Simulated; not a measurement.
# Stack of 1T-PbI2 under stanene, unshifted in a perpendicular field, part 4 of 4

Wanted: the out-of-plane response of the stack of 1T-PbI2 under stanene, unshifted. A positive field points along +c.

Plane-wave DFT, PBE-D3(BJ), built-in PAW (the session's first sound run).

So far. Step 12 (Response, atoms relaxed): The induced dipole is that of a conductor 9.83 Å thick. Step 13 (With spin-orbit coupling): The work function of the upper face is 4.29 eV.

### Step 14. With spin-orbit coupling, field 0.3 V/Å

Level of this step: plane-wave DFT, PBE, fully relativistic PAW with spin-orbit coupling.

The same in a field along the normal.

input.yaml

```yaml
crystal:
  lattice:
    - [4.6041384969, 0.0, 0.0]
    - [-2.3020692484, 3.9873009008, 0.0]
    - [0.0, 0.0, 26.0314819288]
  atoms:
    - { symbol: I, position: [0.6666666667, 0.3333333333, 0.3457352149] }
    - { symbol: Pb, position: [0.0, 0.0, 0.417596065] }
    - { symbol: I, position: [0.3333333333, 0.6666666667, 0.4898190234] }
    - { symbol: Sn, position: [0.6666666667, 0.3333333333, 0.6196636233] }
    - { symbol: Sn, position: [0.3333333333, 0.6666666667, 0.6542647851] }
kpoints:
  mp_grid: { grid: [12, 12, 1] }
  band_path: { path: [[0, 0, 0], [0.12, 0, 0]], npoints: 24 }
hamiltonian:
  xc: pbe
  pseudopotentials: { kind: paw_fr }
magnetization:
  noncollinear: true
  spin_orbit: true
scf:
  occupations: { method: fermi_dirac, width: 0.02585 }
  convergence: { dr2_threshold: 1.0e-09 }
efield:
  axis: 3
  dipole_correction: true
  ramp_position: 0.97
  ramp_width: 0.06
  amplitude: 0.3
output:
  write_potential: true
  write_density: true
  volumetric_format: npy
```

Started as:

```console
$ dft run input.yaml --threads 4 --pin off --max-ram 6144MiB --backend cpu --events-out ev --progress --plain --runs-dir out
```

Numbers of over 12 decimals in the logs are rounded to 6 here.

Log:

```text
[...]
Crystal: 5 atoms, lattice volume = 477.888 Å³
Basis set: ecut = 420 eV, 9369 PW (Γ)
Bands: 92, of which v1, the nominal top of the filled ones, is band 76 counted from 1 (75 counted from 0)
Symmetry: 6 space group operations + 6 with time reversal
[...]
k-points: 19 of 144 (time reversal used)
[...]
k-point 1: bands = [... 72 lower, -0.4061, -0.3902, 0.1372, 0.1491, 0.3978, 0.4321, 1.6538, 1.6801, ... 12 higher]
  k-point 2: bands = [... 72 lower, -0.8598, -0.8541, -0.1844, -0.1813, 0.6977, 0.7320, 1.9464, 1.9695, ... 12 higher]
  k-point 18: bands = [... 72 lower, -1.7452, -1.7369, 0.2745, 0.3219, 0.3774, 0.4205, 1.6795, 1.7172, ... 12 higher]
[key lines of the parts left out:]
SCF converged after 15 iterations
Magnetization: |M| = 0.0000 μB,  M = (+0.0000, +0.0000, +0.0000) μB
Free energy (F): -39030.694890 eV
Fermi energy:    0.334168 eV
Dipole field:    D = 0.122271 V/Å  (p = 0.322915 e·Å, saw-weighted, corrected)
```

Run time: 3.6 min. Hardware: 4 threads of Arm Neoverse V1, shared host; peak memory 3.9 GiB; 14 min of CPU time.

This step gave:

* energy at zero smearing: -39030.6944 eV
* dipole along the normal: 0.3229 e·Å

The dipole is 0.323 e·Å.

### Step 15. Spin splitting near the zone centre

This step: plane-wave DFT, PBE, fully relativistic PAW with spin-orbit coupling; spin splitting near the zone centre.

Levels that meet at the zone centre are followed outwards; a split that grows in proportion to k gives the Rashba parameter as ΔE/2k.

Numbers from this step:

```yaml
largest_split_over_2k_that_stays_linear_in_k: 0.4569 eV Å
```

Groups of levels that meet at the zone centre and whose split, tested at two k, grows in proportion to k or stays under 1 meV; groups that fail this test are left out. Spin splitting, by row:

```
level at the first point (eV from the Fermi level)  states  split at k = 0.032 1/A (eV)  split over 2k (eV Å)
                                            -2.064       2                       0.0023               0.03649
                                             1.326       2                       0.0045               0.07139
                                             2.427       2                       0.0288                0.4569
```

### Step 16. The same run with other settings: efield.ramp_width = 0.04

This step: plane-wave DFT, PBE-D3(BJ), built-in PAW.

A run with a changed input: it repeats the earlier run at 0.1 V/Å with efield.ramp_width from 0.06 to 0.04.

input.yaml, the sections that differ from step 14:

```yaml
kpoints:
  mp_grid: { grid: [12, 12, 1] }
  band_path:
    path: [[0, 0, 0], [0.5, 0, 0], [0.33333333, 0.33333333, 0], [0, 0, 0]]
    npoints: 16
hamiltonian:
  xc: pbe
  dispersion: d3bj
scf:
  occupations: { method: fermi_dirac, width: 0.02585 }
  convergence: { dr2_threshold: 1.0e-10 }
efield:
  axis: 3
  dipole_correction: true
  ramp_position: 0.97
  ramp_width: 0.04
  amplitude: 0.1
# crystal, output: as in step 14
# magnetization: removed
```

Log:

```text
[...]
Crystal: 5 atoms, lattice volume = 477.888 Å³
Basis set: ecut = 420 eV, 9369 PW (Γ)
Bands: 46, of which v1, the nominal top of the filled ones, is band 38 counted from 1 (37 counted from 0)
Symmetry: 6 space group operations
[...]
k-points: 19 of 144 (time reversal used)
[...]
SCF iter  14: F=-38982.968477 eV  HF=-38982.968477 eV  |F-HF|=2.91e-11  |Δ(HF+E_count)|=  4.07e-10  Δρ=6.61e-8  dr2=6.83e-11  ethr=1.00e-12  p=0.104 e·Å  D=3.95e-2 V/Å  ΔV_dip=-1.03 eV  dr2_dipole=8.18e-12  V_vac-E_F(+/−)=4.91/3.54 eV  ⟨swp⟩=14.0  Hψ=3603  notcnv=0
SCF 1 converged in 14 iterations: F = -38982.968477 eV  dr2 = 6.83e-11
[...]
SCF converged after 14 iterations
Free energy (F): -38982.968477 eV
[...]
Internal energy: -38982.967749 eV  (E = F + TS)
E sigma→0 (E₀):  -38982.968113 eV
Entropy (-TS):   -0.000728 eV (-0.146 meV/atom)
Fermi energy:    0.387848 eV
Dipole field:    D = 0.039500 V/Å  (p = 0.104319 e·Å, saw-weighted, corrected)
Work function:   not extracted (applied field tilts the vacuum); planar V_es + V_field profile in the machine report
[...]
--- Band table (eV; the first three rows and the last of 19) ---
  k-point 0: bands = [... 34 lower, -2.2828, -1.9281, 0.3094, 0.3094, 0.7845, 1.0800, 1.7561, 1.7561, ... 4 higher]
  k-point 1: bands = [... 34 lower, -2.2623, -1.8811, -0.2933, 0.1779, 1.0156, 1.6267, 1.7848, 1.8222, ... 4 higher]
  k-point 2: bands = [... 34 lower, -2.2622, -1.8230, -0.8095, -0.1254, 1.2947, 1.8312, 1.9835, 2.1895, ... 4 higher]
  k-point 18: bands = [... 34 lower, -2.6399, -2.3672, -1.8521, 0.3365, 0.4293, 2.2779, 2.3226, 2.7638, ... 4 higher]
```

It took 32 s on 4 threads; peak memory 1.1 GiB; 2.1 min of CPU time.

Numbers from this step:

```yaml
energy_at_zero_smearing: -38982.9681 eV
dipole_along_the_normal: 0.1043 e·Å
gap_along_the_path: 0.09284 eV
smallest_direct_gap_along_the_path: 0.09284 eV
gap_the_smaller_of_path_and_mesh: 0.09284 eV
```

Electronic bands along the path, in eV, zero at the Fermi level of the run, which the smearing sets inside the gap:

| point | band 35 | band 36 | band 37 | band 38 | band 39 | band 40 | band 41 | band 42 |
| --- | --- | --- | --- | --- | --- | --- | --- | --- |
| Γ | -2.67 | -2.32 | -0.08 | -0.08 | 0.40 | 0.69 | 1.37 | 1.37 |
| halfway | -2.69 | -2.28 | -1.34 | -0.85 | 1.03 | 1.51 | 1.77 | 1.88 |
| M | -2.79 | -2.75 | -1.36 | -0.90 | 0.53 | 1.20 | 1.70 | 1.97 |
| halfway | -2.98 | -2.45 | -2.18 | -0.51 | 0.43 | 1.66 | 1.86 | 2.29 |
| K | -3.03 | -2.75 | -2.24 | -0.05 | 0.04 | 1.89 | 1.93 | 2.38 |
| halfway | -2.90 | -2.20 | -1.41 | -1.21 | 1.34 | 1.54 | 1.65 | 2.09 |
| Γ | -2.67 | -2.32 | -0.08 | -0.08 | 0.40 | 0.69 | 1.37 | 1.37 |

| quantity | this run | earlier run | difference |
| --- | --- | --- | --- |
| dipole along the normal (e·Å) | 0.1043 | 0.1043 | -9.2e-8 |
| gap along the path (eV) | 0.09284 | 0.09284 | 0 |
| smallest direct gap along the path (eV) | 0.09284 | 0.09284 | 0 |

Nothing in the table moves by 0.01 in its unit (for the dipole 0.5 % and 5e-5 e·Å).

### Step 17. Outcome

| Quantity | Value |
| --- | --- |
| gap without field | 0.0845 eV |
| ionisation energy, upper face | 4.35 eV |
| electron affinity, upper face | 4.26 eV |
| step between the vacuum levels | -0.0642 eV |
| equivalent conductor thickness, atoms held | 9.64 Å |
| equivalent conductor thickness, atoms relaxed | 9.83 Å |
| largest split over 2k that stays linear in k at 0.3 V/Å | 0.457 eV Å |

What this shows: The induced dipole equals that of a perfect conductor 9.64 Å thick, while the outer atoms lie 8.03 Å apart; an out-of-plane ε follows only once a thickness t is chosen, by 1 − 1/ε = 9.64 Å / t. The two faces differ: the vacuum level above lies 0.06 eV lower than the one below. The gap goes from 0.08 eV to 0.11 eV at 0.35 V/Å. Letting the atoms follow the field adds 0.19 Å to the equivalent conductor thickness: the ionic part of the response. Semilocal functionals give gaps that are too small, and excitons are not included. Atoms moved by up to 1.5 Å in the relaxation, so the end structure is to be read from its coordinates and not from the name. The field series itself is without spin-orbit coupling.

[Logs are printed without paths, hosts, clocks, repeated set-up lines and the standing remarks that a program may print on its own settings, such as how far it seeks lower states.]

[Hosts, paths, dates, database ids (printed as entryN), source tags and the programs' standing remarks are cut or masked in the printed files.]

[Maps of the electrostatic potential energy from the program leave out the sawtooth potential of an applied field or a dipole correction, so their vacuum need not be flat; planar profiles and work functions include it.]
